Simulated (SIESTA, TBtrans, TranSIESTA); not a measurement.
# Green-function transport: V chain with one bond drawn out by 0.9 Å

Aim: the current through V chain with one bond drawn out by 0.9 Å as the bias grows, with the potential solved under bias. The current runs along the third cell vector; the first and last atoms are layers of the leads.

Method: PBE, numerical atomic orbitals (DZP), PseudoDojo norm-conserving files converted to PSML; Green functions with half-infinite leads, in the first sound run; inputs show where later runs differ, in SIESTA 5.4.2, TranSIESTA 5.4.2 and TBtrans 5.4.2.

Report form: the programs' logs are mostly left out.

## (1) Set-up

The cell holds 12 atoms: 12 V. Cell: a = 9.000 Å, b = 9.000 Å, c = 27.300 Å, α = 90.0°, β = 90.0°, γ = 90.0°. Regions: left electrode layer, 4 atoms (4 V); scattering region, 4 atoms (4 V); right electrode layer, 4 atoms (4 V). Vacuum lies along a and b. The structure's axis is c.

Coordinates:

```
V
1.0
     9.00000    0.00000    0.00000
     0.00000    9.00000    0.00000
     0.00000    0.00000   27.30000
V
12
Direct
  0.50000 0.50000 0.04029
  0.50000 0.50000 0.12088
  0.50000 0.50000 0.20147
  0.50000 0.50000 0.28205
  0.50000 0.50000 0.36264
  0.50000 0.50000 0.44322
  0.50000 0.50000 0.55678
  0.50000 0.50000 0.63736
  0.50000 0.50000 0.71795
  0.50000 0.50000 0.79853
  0.50000 0.50000 0.87912
  0.50000 0.50000 0.95971
```

## (2) The electrode

First the electrode alone: a periodic run of one principal layer, saved for the self-energies. Its Fermi level is the reference for all that follows.

ELEC.fdf reads:

```
SystemLabel ELEC
NumberOfAtoms 4
NumberOfSpecies 1
%block ChemicalSpeciesLabel
  1 23 V
%endblock ChemicalSpeciesLabel
LatticeConstant 1.0 Ang
%block LatticeVectors
  9.000000 0.000000 0.000000
  0.000000 9.000000 0.000000
  0.000000 0.000000 8.800000
%endblock LatticeVectors
AtomicCoordinatesFormat Ang
%block AtomicCoordinatesAndAtomicSpecies
  4.500000 4.500000 1.100000 1
  4.500000 4.500000 3.300000 1
  4.500000 4.500000 5.500000 1
  4.500000 4.500000 7.700000 1
%endblock AtomicCoordinatesAndAtomicSpecies
%block DM.InitSpin
  1 2.00
  2 2.00
  3 2.00
  4 2.00
%endblock DM.InitSpin
XC.Functional GGA
XC.Authors PBE
PAO.BasisSize DZP
PAO.EnergyShift 0.01 Ry
PAO.SplitNorm 0.15
Mesh.Cutoff 300 Ry
ElectronicTemperature 300 K
Spin polarized
MaxSCFIterations 200
SCF.MustConverge true
SCF.DM.Tolerance 0.0001
SCF.H.Tolerance 0.001 eV
SCF.Mixer.Method Pulay
SCF.Mixer.Weight 0.05
SCF.Mixer.History 10
WriteMullikenPop 1
%block kgrid.MonkhorstPack
  1 0 0 0.0
  0 1 0 0.0
  0 0 36 0.0
%endblock kgrid.MonkhorstPack
Diag.ParallelOverK true
TS.HS.Save true
TS.DE.Save true
```

The run is started by

```bash
$ OMP_NUM_THREADS=1 mpirun -n 4 siesta ELEC.fdf > main.lead.out
```

The job ended after 6.2 s (4 MPI ranks of Arm Neoverse V2, shared host; peak memory 0.74 GiB).

Numbers from this step:

```yaml
free_energy: -8012.0112 eV
fermi_energy: -3.073 eV
orbitals: 76
largest_coupling_past_the_next_principal_layer: 0 eV
```

SIESTA lists orbital radii in bohr. The longest on the lead's atoms, 7.34 bohr, is 3.88 Å, so two such orbitals overlap up to 7.77 Å; the nearest atoms of layers two apart are 11.00 Å apart. The projectors of the pseudopotentials let the Hamiltonian reach a little farther than the overlap.

A principal layer may touch only the next one. The stored Hamiltonian has no element past the next layer.

## (3) Self-consistent junction, 0 V

This step: PBE, numerical atomic orbitals (DZP), PseudoDojo norm-conserving files converted to PSML; open system by non-equilibrium Green functions (TranSIESTA 5.4.2).

Now the junction itself. A periodic cycle gives a start, then the density is found from Green functions with open boundaries, summed on a complex contour that starts below the deepest valence shell.

DEV.fdf reads:

```
SystemLabel DEV
NumberOfAtoms 12
NumberOfSpecies 1
%block ChemicalSpeciesLabel
  1 23 V
%endblock ChemicalSpeciesLabel
LatticeConstant 1.0 Ang
%block LatticeVectors
  9.000000 0.000000 0.000000
  0.000000 9.000000 0.000000
  0.000000 0.000000 27.300000
%endblock LatticeVectors
AtomicCoordinatesFormat Ang
%block AtomicCoordinatesAndAtomicSpecies
  4.500000 4.500000 1.100000 1
  4.500000 4.500000 3.300000 1
  4.500000 4.500000 5.500000 1
  4.500000 4.500000 7.700000 1
  4.500000 4.500000 9.900000 1
  4.500000 4.500000 12.100000 1
  4.500000 4.500000 15.200000 1
  4.500000 4.500000 17.400000 1
  4.500000 4.500000 19.600000 1
  4.500000 4.500000 21.800000 1
  4.500000 4.500000 24.000000 1
  4.500000 4.500000 26.200000 1
%endblock AtomicCoordinatesAndAtomicSpecies
%block DM.InitSpin
  1 2.00
  2 2.00
  3 2.00
  4 2.00
  5 2.00
  6 2.00
  7 2.00
  8 2.00
  9 2.00
  10 2.00
  11 2.00
  12 2.00
%endblock DM.InitSpin
XC.Functional GGA
XC.Authors PBE
PAO.BasisSize DZP
PAO.EnergyShift 0.01 Ry
PAO.SplitNorm 0.15
Mesh.Cutoff 300 Ry
ElectronicTemperature 300 K
Spin polarized
MaxSCFIterations 200
SCF.MustConverge true
SCF.DM.Tolerance 0.002
SCF.H.Tolerance 0.03 eV
TS.SCF.DM.Tolerance 0.0001
TS.SCF.H.Tolerance 2.205e-04 Ry
SCF.Mixer.Method Pulay
SCF.Mixer.Weight 0.05
SCF.Mixer.History 10
WriteMullikenPop 1
%block kgrid.MonkhorstPack
  1 0 0 0.0
  0 1 0 0.0
  0 0 6 0.0
%endblock kgrid.MonkhorstPack
%block TS.Elecs
  Left
  Right
%endblock TS.Elecs
%block TS.Elec.Left
  HS ELEC.TSHS
  DM-init bulk
  chemical-potential Left
  semi-inf-direction -A3
  electrode-position 1
  bulk true
  Eta 0.0001 eV
  Out-of-core true
  tbt.Out-of-core false
%endblock TS.Elec.Left
%block TS.Elec.Right
  HS ELEC.TSHS
  DM-init bulk
  chemical-potential Right
  semi-inf-direction +A3
  electrode-position end -1
  bulk true
  Eta 0.0001 eV
  Out-of-core true
  tbt.Out-of-core false
%endblock TS.Elec.Right
%block TS.ChemPots
  Left
  Right
%endblock TS.ChemPots
%block TS.ChemPot.Left
  mu V/2
  contour.eq
    begin
      C-Left
      T-Left
    end
%endblock TS.ChemPot.Left
%block TS.Contour.C-Left
  part circle
  from -90.0 eV + V/2 to -10 kT + V/2
  points 40
  method g-legendre
%endblock TS.Contour.C-Left
%block TS.Contour.T-Left
  part tail
  from prev to inf
  points 10
  method g-fermi
%endblock TS.Contour.T-Left
%block TS.ChemPot.Right
  mu -V/2
  contour.eq
    begin
      C-Right
      T-Right
    end
%endblock TS.ChemPot.Right
%block TS.Contour.C-Right
  part circle
  from -90.0 eV - V/2 to -10 kT - V/2
  points 40
  method g-legendre
%endblock TS.Contour.C-Right
%block TS.Contour.T-Right
  part tail
  from prev to inf
  points 10
  method g-fermi
%endblock TS.Contour.T-Right
TS.Elecs.Neglect.Principal true
TS.Contours.Eq.Pole 2.5 eV
%block TS.Contours.nEq
  neq
%endblock TS.Contours.nEq
%block TS.Contour.nEq.neq
  part line
  from -|V|/2 - 5 kT to |V|/2 + 5 kT
  delta 0.02 eV
  method mid-rule
%endblock TS.Contour.nEq.neq
SaveElectrostaticPotential true
DM.UseSaveDM true
SolutionMethod transiesta
TS.Voltage 0 eV
TS.SCF.dQ.Converge false
TS.Contours.nEq.Eta 0.005 eV
```

The run is started by

```bash
$ OMP_NUM_THREADS=1 mpirun -n 4 siesta DEV.fdf > main.scf0.out
```

It took 2 min on 4 MPI ranks; peak memory 1.2 GiB.

This step gave:

- orbitals: 228
- excess charge of the open region: -0.0217 e

Mulliken moment by atom:

```tsv
atom	Mulliken moment (μB)
V1	1.63
V2	1.63
V3	1.62
V4	1.51
V5	0.22
V6	3.23
V7	3.23
V8	0.22
V9	1.51
V10	1.62
V11	1.63
V12	1.63
```

The open region is not held to a fixed charge; it ends 0.022 electron under neutrality, which is small.

## (4) Transmission at zero bias

This step: PBE, numerical atomic orbitals (DZP), PseudoDojo norm-conserving files converted to PSML; open system by non-equilibrium Green functions (TBtrans 5.4.2).

T(E) comes from the Green function of the saved Hamiltonian with both leads attached, energy by energy.

TBT.fdf reads:

```
TS.Voltage 0 eV
%block TBT.k
  1 0 0 0.0
  0 1 0 0.0
  0 0 1 0.0
%endblock TBT.k
%block TBT.Contour.line
  from -2.0125 eV to 2.0125 eV
  delta 0.025 eV
  method mid-rule
%endblock TBT.Contour.line
TBT.T.Bulk true
TBT.DOS.Gf true
TBT.T.Eig 3
TBT.Elecs.Eta 0.0001 eV
TBT.DOS.A true
TBT.Current.Orb true
%include DEV.fdf
```

The run is started by

```bash
$ OMP_NUM_THREADS=1 mpirun -n 4 tbtrans TBT.fdf > main.tbt0.out
```

Wall time 4.3 s (4 MPI ranks); peak memory 0.18 GiB.

Numbers from this step:

```
transmission of spin up   : 1.229
transmission of spin down : 0.8084
open channels, spin up    : 5.996
open channels, spin down  : 3.998
conductance               : 1.019 G₀
thermopower               : 0.3507 μV/K
```

Each spin. The transmission by energy, zero at the Fermi level:

```tsv
energy (eV)	up	down
-2.000	0.954	0.290
-1.800	0.952	0.364
-1.600	1.28	0.488
-1.400	1.67	0.660
-1.350	1.68	0.708
-1.200	1.60	0.848
-1.000	1.42	0.977
-0.800	1.29	1.00
-0.600	1.25	0.939
-0.450	1.46	0.891
-0.400	1.43	0.876
-0.200	1.27	0.831
0.000	1.23	0.808
0.200	1.24	0.808
0.400	1.28	0.829
0.600	1.38	0.869
0.800	1.60	0.943
0.875	1.67	0.985
1.000	0.987	1.08
1.200	0.967	1.14
1.400	0.949	1.05
1.600	0.936	1.07
1.800	0.932	1.13
2.000	0.946	1.22
```

Mulliken DOS an atom, spin up over height of the atomic layer and energy from the Fermi level.

Values in states/eV, 22 rows by 4 columns, each cell a mean:
```
0.72 0.22 0.22 0.72
0.64 0.23 0.23 0.64
0.55 0.23 0.23 0.55
0.47 0.24 0.24 0.47
0.40 0.24 0.24 0.40
0.46 0.45 0.45 0.46
0.79 0.87 0.87 0.79
1.23 0.77 0.77 1.23
3.70 1.37 1.37 3.70
2.65 1.64 1.64 2.65
1.27 1.86 1.86 1.27
0.46 2.24 2.24 0.46
0.74 3.04 3.04 0.74
3.00 3.82 3.82 3.00
1.24 1.49 1.49 1.24
0.33 1.06 1.06 0.33
0.53 1.32 1.32 0.53
0.89 1.67 1.67 0.89
1.44 2.07 2.07 1.44
1.87 2.08 2.08 1.87
1.37 1.17 1.17 1.37
0.58 0.43 0.43 0.58
```
Columns: height of the atomic layer (Å) from 9.9 to 17.4 (not evenly spaced); rows upwards: energy from the Fermi level (eV) from -2 to 2.

Mulliken DOS an atom, spin down over height of the atomic layer and energy from the Fermi level.

Ten even steps from '0' (0.13 states/eV) to '9' (1.50 states/eV), each cell a mean:
```
1771
1221
3223
7447
9669
8668
5445
4334
3223
3223
3113
4114
4114
5115
7117
8228
5115
0110
0000
0000
0000
0000
```
Columns: height of the atomic layer (Å) from 9.9 to 17.4 (not evenly spaced); rows upwards: energy from the Fermi level (eV) from -2 to 2.

Each spin. Open channels of the lead against energy, zero at the Fermi level:

```tsv
energy (eV)	up	down
-2.000	2.99	1.000
-1.900	3.00	1.000
-1.800	3.99	1.000
-1.700	4.00	1.000
-1.600	4.00	1.000
-1.500	4.00	1.000
-1.400	4.00	1.000
-1.300	4.00	1.000
-1.200	4.00	1.000
-1.100	4.00	2.99
-1.000	4.00	3.00
-0.900	4.00	3.00
-0.800	4.00	3.98
-0.700	4.00	4.00
-0.600	5.99	4.00
-0.500	5.99	4.00
-0.400	5.99	4.00
-0.300	6.00	4.00
-0.200	6.00	4.00
-0.100	6.00	4.00
0.000	6.00	4.00
0.100	6.00	4.00
0.200	6.00	4.00
0.300	6.00	4.00
0.400	5.99	4.00
0.500	5.99	4.00
0.600	4.00	4.00
0.700	4.00	4.00
0.800	4.00	4.00
0.900	4.00	4.00
1.000	2.00	5.99
1.100	2.00	5.99
1.200	2.00	5.99
1.300	2.00	5.99
1.400	2.00	5.99
1.500	2.00	5.99
1.600	2.00	5.98
1.700	2.00	4.00
1.800	2.00	4.00
1.900	2.00	4.00
2.000	2.00	4.00
```

The density of states has structure finer than the step of the table below, so its rows give means over 0.2 eV, whole bins alone (the curve runs from -2 to 2 eV). Peaks (eV: height): up -1.52: 8.10, -0.50: 15.4, 0.47: 10.6; down -1.18: 5.04, -0.82: 4.66, 1.15: 5.29.

Each spin; device region. Density of states against energy, zero at the Fermi level; means over each step; values in states/eV:

```tsv
energy (eV)	up	down
-1.8	3.97	0.705
-1.6	7.56	0.696
-1.4	7.21	0.718
-1.2	5.19	1.39
-1.0	3.63	2.40
-0.8	2.68	3.53
-0.6	8.33	2.95
-0.4	11.8	2.45
-0.2	6.12	2.21
0.0	5.59	2.09
0.2	7.50	2.07
0.4	10.0	2.17
0.6	5.29	2.53
0.8	3.22	3.10
1.0	2.08	4.46
1.2	1.30	5.06
1.4	1.44	3.45
1.6	1.60	1.84
1.8	1.77	1.52
```

Table of eigenchannel transmission by energy, zero at the Fermi level:

```tsv
energy (eV)	channel 1 up	channel 2 up	channel 3 up	channel 1 down	channel 2 down	channel 3 down
-2.0000	0.954	5.0e-5	5.0e-5	0.290	6.4e-13	9.8e-14
-1.7500	0.932	0.0207	0.0207	0.390	6.6e-13	5.7e-13
-1.5000	0.914	0.228	0.228	0.569	8.6e-12	8.6e-12
-1.2500	0.918	0.333	0.193	0.803	7.0e-9	7.0e-9
-1.0000	0.935	0.258	0.113	0.977	3.0e-4	3.0e-4
-0.7500	0.950	0.159	0.0775	0.975	0.0136	9.9e-6
-0.5000	0.966	0.150	0.0992	0.900	0.00585	3.8e-5
-0.2500	0.982	0.0671	0.0616	0.833	0.00582	2.4e-4
0.0000	0.995	0.0690	0.0690	0.800	0.00702	7.7e-4
0.2500	1.000	0.0903	0.0903	0.798	0.00928	0.00219
0.5000	0.996	0.141	0.141	0.820	0.0130	0.00652
0.7500	0.982	0.263	0.263	0.856	0.0223	0.0223
1.0000	0.961	0.0262	2.0e-6	0.896	0.0753	0.0753
1.2500	0.937	0.0249	2.1e-9	0.932	0.0667	0.0667
1.5000	0.917	0.0241	3.5e-10	0.958	0.0818	0.00299
1.7500	0.909	0.0231	3.3e-10	0.972	0.142	2.0e-5
2.0000	0.928	0.0188	2.4e-9	0.975	0.240	3.1e-5
```

The conductance is 1.02 G0. The largest eigenchannels at the Fermi level pass 0.99, 0.80, 0.069 and 0.069. By hand: With G0 = 2e²/h = 77.48 µS, G = 1.02 × 77.48 µS = 79.0 µS, a resistance of 12.7 kΩ. Mott's formula S = −(π²k²T/3e) d ln T/dE has the factor 7.33 µV/K × eV at 300 K; T(−0.05 eV) = 2.044 and T(+0.05 eV) = 2.034 give a slope of -0.0452 per eV and S ≈ 0.331 µV/K, against 0.351 from the full integral.

## (5) Self-consistent junction under bias, bias 0.3 V

This step: PBE, numerical atomic orbitals (DZP), PseudoDojo norm-conserving files converted to PSML; open system by non-equilibrium Green functions (TranSIESTA 5.4.2).

The lower lead's level is set to +0.15 eV and the upper one's to -0.15 eV. The run starts from the density of the voltage before, since a large jump in bias often fails to converge.

Edit DEV.fdf of step 3 so:

```diff
@@ -49,3 +49,3 @@
 Spin polarized
-MaxSCFIterations 200
+MaxSCFIterations 120
 SCF.MustConverge true
@@ -54,6 +54,6 @@
 TS.SCF.DM.Tolerance 0.0001
-TS.SCF.H.Tolerance 2.205e-04 Ry
+TS.SCF.H.Tolerance 3.675e-04 Ry
 SCF.Mixer.Method Pulay
 SCF.Mixer.Weight 0.05
-SCF.Mixer.History 10
+SCF.Mixer.History 4
 WriteMullikenPop 1
@@ -148,3 +148,3 @@
 SolutionMethod transiesta
-TS.Voltage 0 eV
+TS.Voltage 0.3 eV
 TS.SCF.dQ.Converge false
```

The run is started by

```bash
$ OMP_NUM_THREADS=1 mpirun -n 4 siesta DEV.fdf > main.scf0.3.out
```

Run time: 48 s. Hardware: 4 MPI ranks; peak memory 1.1 GiB.

Numbers from this step:

* excess charge of the open region: -0.022 e

Electrostatic, mean over the points within 1.5 Å of the atoms' projections. The potential energy less that at 0 V, bias 0.3 V by z:

z (Å), potential energy less that at 0 V, bias 0.3 V (eV) and a bar from the least value:
```
        0      0.150 ###########################
        1      0.150 ###########################
        2      0.150 ###########################
        3      0.150 ###########################
        4      0.151 ###########################
        5      0.154 ###########################
        6      0.159 ############################
        7      0.170 ############################
        8      0.183 #############################
        9      0.190 ##############################
       10      0.137 ##########################
       11      0.108 ########################
       12      0.132 #########################
       13      0.046 ###################
       14     -0.026 #############
       15     -0.122 ######
       16     -0.107 #######
       17     -0.130 #####
       18     -0.184 #
       19     -0.195 
       20     -0.178 #
       21     -0.164 ##
       22     -0.157 ###
       23     -0.153 ###
       24     -0.152 ###
       25     -0.151 ###
       26     -0.151 ###
       27     -0.151 ###
```

Mulliken moment by atom:

```tsv
atom	Mulliken moment (μB)
V1	1.63
V2	1.63
V3	1.62
V4	1.53
V5	0.24
V6	3.25
V7	3.22
V8	0.20
V9	1.48
V10	1.62
V11	1.63
V12	1.63
```

The open region is not held to a fixed charge; it ends 0.022 electron under neutrality, which is small.

## (6) Transmission and current under bias, bias 0.3 V

This step: PBE, numerical atomic orbitals (DZP), PseudoDojo norm-conserving files converted to PSML; open system by non-equilibrium Green functions (TBtrans 5.4.2).

The transmission is formed anew from the Hamiltonian under bias, and the current is its integral weighted by the difference of the leads' Fermi functions.

Edit TBT.fdf of step 4 so:

```diff
@@ -1,2 +1,2 @@
-TS.Voltage 0 eV
+TS.Voltage 0.3 eV
 %block TBT.k
```

The run is started by

```bash
$ OMP_NUM_THREADS=1 mpirun -n 4 tbtrans TBT.fdf > main.tbt0.3.out
```

The job ended after 4.2 s (4 MPI ranks; peak memory 0.19 GiB).

This step gave:

```
transmission of spin up   : 1.238
transmission of spin down : 0.8112
current                   : 2.39e-5 A, both spins
```

Each spin; bias 0.3 V. Transmission against energy, zero at the mean Fermi level:

```tsv
energy (eV)	up	down
-2.000	0.957	0.297
-1.900	0.949	0.327
-1.800	0.949	0.369
-1.700	0.989	0.423
-1.600	1.14	0.491
-1.500	1.36	0.572
-1.400	1.53	0.663
-1.300	1.59	0.758
-1.275	1.59	0.782
-1.200	1.57	0.850
-1.100	1.50	0.927
-1.000	1.42	0.981
-0.900	1.35	0.997
-0.875	1.34	0.998
-0.800	1.30	0.991
-0.700	1.25	0.964
-0.600	1.22	0.941
-0.500	1.20	0.908
-0.400	1.33	0.878
-0.350	1.34	0.865
-0.300	1.33	0.853
-0.200	1.28	0.833
-0.100	1.25	0.819
0.000	1.24	0.811
0.100	1.24	0.809
0.200	1.24	0.812
0.300	1.26	0.819
0.400	1.28	0.832
0.500	1.32	0.850
0.600	1.38	0.874
0.700	1.45	0.905
0.750	1.46	0.925
0.800	1.40	0.948
0.900	0.997	1.00
1.000	0.988	1.05
1.100	0.977	1.08
1.200	0.967	1.07
1.300	0.957	1.04
1.400	0.949	1.03
1.500	0.942	1.04
1.600	0.937	1.07
1.700	0.935	1.10
1.800	0.936	1.13
1.900	0.942	1.17
2.000	0.957	1.21
```

The current is 23.9 μA for both spins, so I/V is 1.03 G0. TBtrans prints each spin apart. By hand: Landauer's sum over the window from -0.15 to 0.15 eV: T (mean of the spins) at five even points is 1.04, 1.03, 1.02, 1.02, 1.02, Simpson's rule gives a mean of 1.03, and I ≈ 77.48 µS × 1.03 × 0.3 V = 23.9 μA, with sharp Fermi edges.

## (7) Self-consistent junction under bias, bias 0.6 V

This step: PBE, numerical atomic orbitals (DZP), PseudoDojo norm-conserving files converted to PSML; open system by non-equilibrium Green functions (TranSIESTA 5.4.2).

The bias moves on to 0.6 V from the last converged density.

Edit DEV.fdf of step 5 so:

```diff
@@ -148,3 +148,3 @@
 SolutionMethod transiesta
-TS.Voltage 0.3 eV
+TS.Voltage 0.6 eV
 TS.SCF.dQ.Converge false
```

The run is started by

```bash
$ OMP_NUM_THREADS=1 mpirun -n 4 siesta DEV.fdf > main.scf0.6.out
```

The job ended after 57 s (4 MPI ranks; peak memory 1.1 GiB).

Electrostatic, mean over the points within 1.5 Å of the atoms' projections. Table of potential energy less that at 0 V, bias 0.6 V by z:

z (Å), potential energy less that at 0 V, bias 0.6 V (eV) and a bar from the least value:
```
        0      0.300 ###########################
        1      0.300 ###########################
        2      0.299 ###########################
        3      0.299 ###########################
        4      0.301 ###########################
        5      0.305 ###########################
        6      0.314 ############################
        7      0.335 #############################
        8      0.359 ##############################
        9      0.370 ##############################
       10      0.272 ##########################
       11      0.218 ########################
       12      0.263 ##########################
       13      0.091 ###################
       14     -0.058 #############
       15     -0.240 ######
       16     -0.208 #######
       17     -0.255 #####
       18     -0.372 #
       19     -0.395 
       20     -0.358 #
       21     -0.330 ###
       22     -0.314 ###
       23     -0.307 ###
       24     -0.304 ####
       25     -0.302 ####
       26     -0.302 ####
       27     -0.302 ####
```

The open region is not held to a fixed charge; it ends 0.023 electron under neutrality, which is small. The potential overshoots the leads' levels inside the junction.

## (8) Transmission and current under bias, bias 0.6 V

This step: PBE, numerical atomic orbitals (DZP), PseudoDojo norm-conserving files converted to PSML; open system by non-equilibrium Green functions (TBtrans 5.4.2).

Edit TBT.fdf of step 6 so:

```diff
@@ -1,2 +1,2 @@
-TS.Voltage 0.3 eV
+TS.Voltage 0.6 eV
 %block TBT.k
```

The run is started by

```bash
$ OMP_NUM_THREADS=1 mpirun -n 4 tbtrans TBT.fdf > main.tbt0.6.out
```

The job ended after 4.2 s (4 MPI ranks; peak memory 0.2 GiB).

Each spin; bias 0.6 V. Table of transmission by energy, zero at the mean Fermi level:

```tsv
energy (eV)	up	down
-2.000	0.964	0.326
-1.900	0.958	0.349
-1.800	0.951	0.387
-1.700	0.953	0.439
-1.600	0.982	0.505
-1.500	1.06	0.584
-1.400	1.24	0.674
-1.300	1.38	0.769
-1.200	1.46	0.863
-1.150	1.47	0.910
-1.100	1.47	0.911
-1.000	1.43	0.979
-0.900	1.38	0.996
-0.875	1.36	1.01
-0.800	1.33	0.993
-0.700	1.28	0.974
-0.600	1.25	0.945
-0.500	1.23	0.913
-0.400	1.21	0.883
-0.300	1.26	0.858
-0.200	1.30	0.839
-0.100	1.28	0.826
0.000	1.27	0.818
0.100	1.26	0.817
0.200	1.26	0.820
0.300	1.26	0.828
0.400	1.29	0.842
0.500	1.32	0.861
0.575	1.34	0.879
0.600	1.34	0.886
0.700	1.01	0.919
0.800	1.00	0.956
0.900	0.995	0.985
1.000	0.986	0.997
1.100	0.975	0.998
1.200	0.966	0.999
1.300	0.957	1.00
1.400	0.950	1.02
1.500	0.944	1.04
1.600	0.942	1.07
1.700	0.942	1.09
1.800	0.949	1.12
1.900	0.971	1.16
2.000	0.944	1.19
```

The current is 48.8 μA for both spins, so I/V is 1.05 G0. TBtrans prints each spin apart. It rests on the potential of the step before, which overshoots the leads' levels, so it shares that doubt.

[end of part 1 of 2]

[Logs are printed without paths, hosts, clocks, repeated set-up lines and the standing remarks that a program may print on its own settings, such as how far it seeks lower states.]

[Hosts, paths, dates, database ids (printed as entryN), source tags and the programs' standing remarks are cut or masked in the printed files.]
